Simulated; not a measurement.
# The 1T-SnS2 bilayer (AA) between two gates, part 3 of 3

Aim: charge, voltage and capacitance of the 1T-SnS2 bilayer (AA) in a field-effect set-up.

Plane-wave DFT, PBE-D3(BJ), built-in PAW.

So far. Step 8 (Gated layer, added electrons -1×10¹³ per cm², start …): Against the uncharged case this takes -1.09 V.

## 9. Gated layer, added electrons -3×10¹³ per cm², start atoms

input.yaml reads:

```yaml
crystal:
  lattice:
    - [3.6672631248, 0.0, 0.0]
    - [-1.8336315624, 3.1759430284, 0.0]
    - [0.0, 0.0, 45.3779169991]
  atoms:
    - { symbol: S, position: [0.6666666667, 0.3333333333, 0.4032798597] }
    - { symbol: Sn, position: [0.0, 0.0, 0.4359494398] }
    - { symbol: S, position: [0.3333333333, 0.6666666667, 0.4685665736] }
    - { symbol: S, position: [0.6666666667, 0.3333333333, 0.5314334264] }
    - { symbol: Sn, position: [0.0, 0.0, 0.5640505602] }
    - { symbol: S, position: [0.3333333333, 0.6666666667, 0.5967201403] }
  periodic: [true, true, false]
  symmetry: { detect: true }
total_charge: 0.034942
kpoints:
  mp_grid: { grid: [48, 48, 1] }
hamiltonian:
  xc: pbe
  dispersion: d3bj
scf:
  occupations: { method: fermi_dirac, width: 0.02585 }
  convergence: { dr2_threshold: 1.0e-10 }
output:
  forces: true
  eigenvalues: true
  write_potential: true
  write_density: true
  volumetric_format: npy
external_charges:
  - { charge: 0, barrier: 10, axis: 3, height: 30.578, sigma: 0.25 }
  - { charge: -0.017471, axis: 3, height: 32.078, sigma: 0.5 }
  - { charge: 0, barrier: 10, axis: 3, height: 14.8, sigma: 0.25 }
  - { charge: -0.017471, axis: 3, height: 13.3, sigma: 0.5 }
```

Command:

```console
dft run input.yaml --threads 4 --pin off --max-ram 16384MiB --backend cpu --events-out ev --progress --plain --runs-dir out
```

Numbers of over 12 decimals in the logs are rounded to 6 here.

What it wrote:

```text
[...]
Crystal: 6 atoms, lattice volume = 528.517 Å³
Basis set: ecut = 420 eV, 10279 PW (Γ), exchange–correlation on 50×50×640 points (8 copies of the dense FFT grid, shifted against one another)
Bands: 32, of which v1, the nominal top of the filled ones, is band 26 counted from 1 (25 counted from 0)
Symmetry: 12 space group operations
[...]
k-points: 217 of 2304
[...]
--- Band table (eV; the first three rows and the last of 217) ---
  k-point 0: bands = [... 22 lower, -8.0136, -8.0136, -7.9427, -7.9427, -5.6236, -4.9802, -4.0437, -4.0044, ... 2 higher]
  k-point 1: bands = [... 22 lower, -8.0321, -8.0065, -7.9596, -7.9346, -5.5939, -4.9688, -4.0145, -3.9742, ... 2 higher]
  k-point 2: bands = [... 22 lower, -8.0801, -8.0084, -7.9895, -7.9146, -5.5112, -4.9385, -3.9309, -3.8885, ... 2 higher]
  k-point 216: bands = [... 22 lower, -8.8172, -8.8172, -8.2327, -8.2327, -5.5017, -4.9418, -2.0598, -2.0598, ... 2 higher]
[key lines of the parts left out:]
SCF converged after 11 iterations
Free energy (F): -15660.302354 eV
Fermi energy:    -7.802592 eV
```

Elapsed: 3 min, on 4 threads of Arm Neoverse V1, shared host; peak memory 3 GiB.

Against the uncharged case this takes -1.86 V.

## 10. Gated layer, added electrons -6×10¹³ per cm²

input.yaml, the sections that differ from step 9:

```yaml
total_charge: 0.069882
kpoints:
  mp_grid: { grid: [48, 48, 1] }
  band_path:
    path: [[0, 0, 0], [0.5, 0, 0], [0.33333333, 0.33333333, 0], [0, 0, 0]]
    npoints: 16
output:
  forces: true
  eigenvalues: true
  dos: { projected: true, e_range: [-3, 3], de: 0.01 }
  write_potential: true
  write_density: true
  volumetric_format: npy
  elf: true
external_charges:
  - { charge: 0, barrier: 10, axis: 3, height: 30.578, sigma: 0.25 }
  - { charge: -0.034941, axis: 3, height: 32.078, sigma: 0.5 }
  - { charge: 0, barrier: 10, axis: 3, height: 14.8, sigma: 0.25 }
  - { charge: -0.034941, axis: 3, height: 13.3, sigma: 0.5 }
# crystal, hamiltonian, scf: as in step 9
```

What it wrote:

```text
[...]
Crystal: 6 atoms, lattice volume = 528.517 Å³
Basis set: ecut = 420 eV, 10279 PW (Γ), exchange–correlation on 50×50×640 points (8 copies of the dense FFT grid, shifted against one another)
Bands: 32, of which v1, the nominal top of the filled ones, is band 26 counted from 1 (25 counted from 0)
Symmetry: 12 space group operations
[...]
k-points: 217 of 2304
[...]
--- Band table (eV; the first three rows and the last of 217) ---
  k-point 0: bands = [... 22 lower, -9.1247, -9.1247, -9.0579, -9.0579, -6.7239, -6.0862, -5.1577, -5.1151, ... 2 higher]
  k-point 1: bands = [... 22 lower, -9.1436, -9.1179, -9.0748, -9.0499, -6.6945, -6.0751, -5.1284, -5.0851, ... 2 higher]
  k-point 2: bands = [... 22 lower, -9.1920, -9.1226, -9.1014, -9.0300, -6.6127, -6.0453, -5.0446, -4.9995, ... 2 higher]
  k-point 216: bands = [... 22 lower, -9.9228, -9.9228, -9.3383, -9.3383, -6.6098, -6.0480, -3.1598, -3.1598, ... 2 higher]
[key lines of the parts left out:]
SCF converged after 11 iterations
Free energy (F): -15660.013930 eV
Fermi energy:    -8.935439 eV
```

Run time: 3.4 min. Hardware: 4 threads; peak memory 3 GiB; 13 min of CPU time.

The density of states has structure finer than the step of the table below, so its rows give means over 0.2 eV, whole bins alone (the curve runs from -3 to 1.99 eV). Peaks (eV: height): -2.29: 7.43, -1.84: 13.8, -0.76: 12.8, -0.53: 10.9, -0.43: 12.5, -0.29: 18.4, -0.07: 11.6.

Table of density of states by energy, zero at the Fermi level; means over each step:

energy (eV), density of states (states/eV a cell) and a bar:
```
     -2.8        3.4 #########
     -2.6        3.9 ##########
     -2.4        5.8 ###############
     -2.2        5.2 ##############
     -2.0        3.8 ##########
     -1.8        4.8 #############
     -1.6        2.7 #######
     -1.4        2.9 ########
     -1.2        4.0 ##########
     -1.0        3.7 ##########
     -0.8        8.5 #######################
     -0.6        5.1 #############
     -0.4       11.3 ##############################
     -0.2        9.4 #########################
      0.0        3.3 #########
      0.2        0.0 
      0.4        0.0 
      0.6        0.0 
      0.8        0.0 
      1.0        0.0 
      1.2        0.0 
      1.4        0.0 
      1.6        0.8 ##
      1.8        1.6 ####
```

Against the uncharged case this takes -3.00 V.

## 11. Gated layer, added electrons -10×10¹³ per cm²

Edit input.yaml of step 10 so:

```diff
@@ -14,3 +14,3 @@
   symmetry: { detect: true }
-total_charge: 0.069882
+total_charge: 0.11647
 kpoints:
@@ -36,4 +36,4 @@
   - { charge: 0, barrier: 10, axis: 3, height: 30.578, sigma: 0.25 }
-  - { charge: -0.034941, axis: 3, height: 32.078, sigma: 0.5 }
+  - { charge: -0.058235, axis: 3, height: 32.078, sigma: 0.5 }
   - { charge: 0, barrier: 10, axis: 3, height: 14.8, sigma: 0.25 }
-  - { charge: -0.034941, axis: 3, height: 13.3, sigma: 0.5 }
+  - { charge: -0.058235, axis: 3, height: 13.3, sigma: 0.5 }
```

What it wrote:

```text
[...]
Crystal: 6 atoms, lattice volume = 528.517 Å³
Basis set: ecut = 420 eV, 10279 PW (Γ), exchange–correlation on 50×50×640 points (8 copies of the dense FFT grid, shifted against one another)
Bands: 32, of which v1, the nominal top of the filled ones, is band 26 counted from 1 (25 counted from 0)
Symmetry: 12 space group operations
[...]
k-points: 217 of 2304
[...]
k-point 0: bands = [... 22 lower, -10.6129, -10.6129, -10.5513, -10.5513, -8.1997, -7.5697, -6.6502, -6.6036, ... 2 higher]
  k-point 1: bands = [... 22 lower, -10.6322, -10.6065, -10.5681, -10.5434, -8.1708, -7.5588, -6.6209, -6.5737, ... 2 higher]
  k-point 2: bands = [... 22 lower, -10.6807, -10.6148, -10.5908, -10.5237, -8.0901, -7.5298, -6.5369, -6.4884, ... 2 higher]
  k-point 216: bands = [... 22 lower, -11.4052, -11.4052, -10.8197, -10.8197, -8.0951, -7.5306, -4.6353, -4.6353, ... 2 higher]
[key lines of the parts left out:]
SCF converged after 12 iterations
Free energy (F): -15659.572069 eV
Fermi energy:    -10.442023 eV
```

Run time: 3.5 min. Hardware: 4 threads; peak memory 3 GiB.

The density of states has structure finer than the step of the table below, so its rows give means over 0.1 eV, whole bins alone (the curve runs from -3 to 1.99 eV). Peaks (eV: height): -1.81: 12.9, -0.73: 11.9, -0.52: 10.8, -0.41: 11.9, -0.26: 18.4, -0.10: 8.71, -0.05: 11.6.

The density of states by energy, zero at the Fermi level; means over each step:

energy (eV), density of states (states/eV a cell) and a bar:
```
     -2.9        3.4 ########
     -2.8        3.4 ########
     -2.7        3.5 ########
     -2.6        3.8 #########
     -2.5        4.4 ##########
     -2.4        5.6 #############
     -2.3        6.3 ###############
     -2.2        5.4 #############
     -2.1        4.1 #########
     -2.0        3.8 #########
     -1.9        4.0 #########
     -1.8        5.8 #############
     -1.7        3.2 #######
     -1.6        2.7 ######
     -1.5        2.5 ######
     -1.4        2.4 ######
     -1.3        3.6 #########
     -1.2        3.7 #########
     -1.1        4.4 ##########
     -1.0        3.4 ########
     -0.9        4.5 ###########
     -0.8        8.4 ####################
     -0.7        9.0 #####################
     -0.6        3.5 ########
     -0.5        8.3 ###################
     -0.4       10.6 #########################
     -0.3       12.8 ##############################
     -0.2        9.8 #######################
     -0.1        7.8 ##################
      0.0        3.6 ########
      0.1        0.0 
      0.2        0.0 
      0.3        0.0 
      0.4        0.0 
      0.5        0.0 
      0.6        0.0 
      0.7        0.0 
      0.8        0.0 
      0.9        0.0 
      1.0        0.0 
      1.1        0.0 
      1.2        0.0 
      1.3        0.0 
      1.4        0.0 
      1.5        0.0 
      1.6        0.7 ##
      1.7        1.1 ###
      1.8        1.6 ####
      1.9        1.6 ####
```

Against the uncharged case this takes -4.50 V.

## 12. The series together

This step: plane-wave DFT, PBE-D3(BJ), built-in PAW; charging by gates.

The potential behind each gate is read from every run and counted from the uncharged case.

Voltage on the gate against the layer's Fermi level, from the uncharged case, mean of the two gates. Table of gate voltage by added electrons:

| added electrons (10¹³ per cm²) | gate voltage (V) |
| --- | --- |
| -10.00 | -4.50 |
| -6.00 | -3.00 |
| -3.00 | -1.86 |
| -1.00 | -1.09 |
| 0.00 | 0 |
| 1.00 | 1.10 |
| 3.00 | 1.87 |
| 6.00 | 3.00 |
| 10.00 | 4.49 |

Charge step over voltage step between neighbouring densities. The total capacitance by added electrons:

| added electrons (10¹³ per cm²) | total capacitance (µF/cm²) |
| --- | --- |
| -8.00 | 4.25 |
| -4.50 | 4.24 |
| -2.00 | 4.16 |
| -0.50 | 1.47 |
| 0.50 | 1.46 |
| 2.00 | 4.14 |
| 4.50 | 4.24 |
| 8.00 | 4.31 |

By hand: 10¹³ electrons per cm² are 0.001 e/Å², which by Gauss's law end a field of 0.181 V/Å. At 10×10¹³ holes per cm², shared by two gates, the field towards a gate is 0.905 V/Å, which over the 5 Å from the outer atoms would drop 4.52 V; the run needs 4.50 V.

## 13. A changed input

This step: plane-wave DFT, PBE-D3(BJ), built-in PAW.

A run with a changed input: it repeats the earlier run at 1 × 10¹³ added electrons per cm² with scf.eigensolver.kind to davidson, basis.precision to f64 and basis.xc_grid to 4.

input.yaml, the sections that differ from step 11:

```yaml
total_charge: -0.011648
kpoints:
  mp_grid: { grid: [48, 48, 1] }
scf:
  occupations: { method: fermi_dirac, width: 0.02585 }
  convergence: { dr2_threshold: 1.0e-10 }
  eigensolver: { kind: davidson }
output:
  forces: true
  eigenvalues: true
  write_potential: true
  write_density: true
  volumetric_format: npy
external_charges:
  - { charge: 0, barrier: 10, axis: 3, height: 30.578, sigma: 0.25 }
  - { charge: 0.005824, axis: 3, height: 32.078, sigma: 0.5 }
  - { charge: 0, barrier: 10, axis: 3, height: 14.8, sigma: 0.25 }
  - { charge: 0.005824, axis: 3, height: 13.3, sigma: 0.5 }
basis:
  precision: f64
  xc_grid: 4
# crystal, hamiltonian: as in step 11
```

What it wrote:

```text
[...]
Crystal: 6 atoms, lattice volume = 528.517 Å³
Basis set: ecut = 420 eV, 10279 PW (Γ), exchange–correlation on 100×100×1280 points (64 copies of the dense FFT grid, shifted against one another)
Bands: 33, of which v1, the nominal top of the filled ones, is band 26 counted from 1 (25 counted from 0)
Symmetry: 12 space group operations
[...]
k-points: 217 of 2304
[...]
SCF iter  14: F=-15660.612379 eV  HF=-15660.612379 eV  |F-HF|=4.37e-11  |Δ(HF+E_count)|=  8.73e-11  Δρ=3.80e-8  dr2=1.51e-11  ethr=1.00e-12  ⟨swp⟩=3.6  Hψ=13244  notcnv=5
SCF 1 converged in 14 iterations: F = -15660.612379 eV  dr2 = 1.51e-11
  Residual-converged pass: ⟨swp⟩=10.4  Hψ=44559  notcnv=0  max |occ|·‖R‖ = 1.0e-8 eV (tolerance 1.0e-8 eV)  dr2=2.79e-11  dr2_onsite=4.27e-13  max |Δocc| = 6.9e-9
[...]
SCF converged after 14 iterations
Free energy (F): -15660.612379 eV
[...]
Internal energy: -15660.611621 eV  (E = F + TS)
E sigma→0 (E₀):  -15660.612000 eV
Entropy (-TS):   -0.000758 eV (-0.126 meV/atom)
Fermi energy:    -4.842920 eV
[...]
--- Forces (eV/Å), atoms and charges each counted from 1 ---
  atom   1  S      0.00000000     0.00000000    -0.01226766
  atom   2  Sn     0.00000000     0.00000000     0.01736256
  atom   3  S      0.00000000    -0.00000000    -0.00241854
  atom   4  S      0.00000000    -0.00000000     0.00241854
  atom   5  Sn     0.00000000     0.00000000    -0.01736256
  atom   6  S     -0.00000000     0.00000000     0.01226766
  external charge   1     0.00000000     0.00000000     0.00468400
  external charge   2     0.00000000     0.00000000    -0.00026337
  external charge   3     0.00000000     0.00000000    -0.00468549
  external charge   4     0.00000000     0.00000000     0.00026337
  max |Σ_I F_I| component, the external charges' with the atoms': 1.48e-6 eV/Å
--- Band table (eV; the first three rows and the last of 217) ---
  k-point 0: bands = [... 22 lower, -6.5410, -6.5410, -6.4643, -6.4643, -4.1674, -3.5166, -2.5668, -2.5319, ... 3 higher]
  k-point 1: bands = [... 22 lower, -6.5591, -6.5337, -6.4814, -6.4562, -4.1373, -3.5050, -2.5377, -2.5017, ... 3 higher]
  k-point 2: bands = [... 22 lower, -6.6063, -6.5316, -6.5161, -6.4362, -4.0534, -3.4738, -2.4544, -2.4157, ... 3 higher]
  k-point 216: bands = [... 22 lower, -7.3540, -7.3540, -6.7684, -6.7684, -4.0335, -3.4764, -0.6040, -0.6040, ... 3 higher]
```

It took 4.9 min on 4 threads; peak memory 2.7 GiB.

Numbers from this step:

```yaml
energy_at_zero_smearing: -15660.6120 eV
potential_beyond_the_upper_barrier_and_gate_less_the_barrier_from_the_fermi_level: 4.843 eV
```

| quantity | this run | earlier run | difference |
| --- | --- | --- | --- |
| potential beyond the upper barrier and gate, less the barrier, from the Fermi level (eV) | 4.843 | 4.843 | 0 |

Nothing in the table moves by 0.01 in its unit. The run took 14 SCF cycles against 11.

## 14. Varying the input: kpoints.mp_grid.grid = [60, 60, 1]

Another changed input: it repeats the earlier run at 1 × 10¹³ added electrons per cm² with kpoints.mp_grid.grid from [48, 48, 1] to [60, 60, 1].

Edit input.yaml of step 13 so:

```diff
@@ -16,3 +16,3 @@
 kpoints:
-  mp_grid: { grid: [48, 48, 1] }
+  mp_grid: { grid: [60, 60, 1] }
 hamiltonian:
@@ -23,3 +23,2 @@
   convergence: { dr2_threshold: 1.0e-10 }
-  eigensolver: { kind: davidson }
 output:
@@ -35,4 +34 @@
   - { charge: 0.005824, axis: 3, height: 13.3, sigma: 0.5 }
-basis:
-  precision: f64
-  xc_grid: 4
```

What it wrote:

```text
[...]
Crystal: 6 atoms, lattice volume = 528.517 Å³
Basis set: ecut = 420 eV, 10279 PW (Γ), exchange–correlation on 50×50×640 points (8 copies of the dense FFT grid, shifted against one another)
Bands: 33, of which v1, the nominal top of the filled ones, is band 26 counted from 1 (25 counted from 0)
Symmetry: 12 space group operations
[...]
k-points: 331 of 3600
[...]
SCF iter   1: F=—  HF=-15661.619008 eV  |F-HF|=—  |Δ(HF+E_count)|=         —  Δρ=2.14e-2  dr2=3.52e0  ethr=3.10e-3  ⟨swp⟩=18.8  Hψ=102609  notcnv=0  defer=1
[...]
SCF iter  11: F=-15660.612366 eV  HF=-15660.612366 eV  |F-HF|=3.09e-10  |Δ(HF+E_count)|=   1.39e-9  Δρ=1.02e-7  dr2=7.40e-11  ethr=1.00e-12  ⟨swp⟩=23.7  Hψ=120974  notcnv=0
SCF 1 converged in 11 iterations: F = -15660.612366 eV  dr2 = 7.40e-11
[...]
SCF converged after 11 iterations
Free energy (F): -15660.612366 eV
[...]
Internal energy: -15660.611608 eV  (E = F + TS)
E sigma→0 (E₀):  -15660.611987 eV
Entropy (-TS):   -0.000758 eV (-0.126 meV/atom)
Fermi energy:    -4.842914 eV
[...]
--- Forces (eV/Å), atoms and charges each counted from 1 ---
  atom   1  S      0.00000000     0.00000000    -0.01226705
  atom   2  Sn     0.00000000     0.00000000     0.01736277
  atom   3  S     -0.00000000     0.00000000    -0.00241831
  atom   4  S      0.00000000     0.00000000     0.00241831
  atom   5  Sn     0.00000000     0.00000000    -0.01736277
  atom   6  S      0.00000000     0.00000000     0.01226705
  external charge   1     0.00000000     0.00000000     0.00468399
  external charge   2     0.00000000     0.00000000    -0.00026337
  external charge   3     0.00000000     0.00000000    -0.00468547
  external charge   4     0.00000000     0.00000000     0.00026337
  max |Σ_I F_I| component, the external charges' with the atoms': 1.48e-6 eV/Å
--- Band table (eV; the first three rows and the last of 331) ---
  k-point 0: bands = [... 22 lower, -6.5410, -6.5410, -6.4643, -6.4643, -4.1675, -3.5166, -2.5668, -2.5319, ... 3 higher]
  k-point 1: bands = [... 22 lower, -6.5526, -6.5362, -6.4752, -6.4590, -4.1481, -3.5091, -2.5482, -2.5125, ... 3 higher]
  k-point 2: bands = [... 22 lower, -6.5858, -6.5238, -6.5079, -6.4451, -4.0926, -3.4881, -2.4937, -2.4562, ... 3 higher]
  k-point 330: bands = [... 22 lower, -7.3540, -7.3540, -6.7684, -6.7684, -4.0335, -3.4764, -0.6041, -0.6041, ... 3 higher]
```

The job ended after 4.9 min (4 threads; peak memory 4.2 GiB; 20 min of CPU time).

| quantity | this run | earlier run | difference |
| --- | --- | --- | --- |
| potential beyond the upper barrier and gate, less the barrier, from the Fermi level (eV) | 4.843 | 4.843 | 0 |

Nothing in the table moves by 0.01 in its unit.

## 15. Outcome

```json
{"gap with uncharged gates": "1.52 eV", "gate voltage at 10×10¹³ holes per cm²": "-4.50 V", "gate voltage at 10×10¹³ electrons per cm²": "+4.49 V", "total capacitance near 8×10¹³ holes per cm²": "4.25 µF/cm²"}
```

Putting 10×10¹³ holes per cm² on the layer takes -4.50 V on the gates; how far the Fermi level moves against the bands is taken for single layers without spin and with an even electron count alone. Between the first holes and the first electrons the voltage runs over 2.19 V: the drop across the plates for that charge, plus the way of the Fermi level through the region of the 1.52 eV gap. The zero of the voltage lies where the smearing puts the uncharged Fermi level. Plates 5 Å apart on both sides would give 3.54 µF/cm² in vacuum; the computed total runs from 1.5 to 4.31 µF/cm². A value over that of the plates means that the screening charge has its centre outside the outer atoms; a low density of states works the other way. Few carriers sample few k-points, so the slopes at the lowest densities depend on the mesh and on the temperature. The gates are charged sheets behind model barriers, not atoms. Spin-orbit coupling is left out, which matters for the bands of elements this heavy.

[Logs are printed without paths, hosts, clocks, repeated set-up lines and the standing remarks that a program may print on its own settings, such as how far it seeks lower states.]

[Hosts, paths, dates, database ids (printed as entryN), source tags and the programs' standing remarks are cut or masked in the printed files.]

[Maps of the electrostatic potential energy from the program leave out the sawtooth potential of an applied field or a dipole correction, so their vacuum need not be flat; planar profiles and work functions include it.]

[The density of states shown here was stored with 400 of the rows of the run's finer table, so its peaks can read low, often by over a quarter, or be missed, and its means over a window can be off by a tenth or more.]
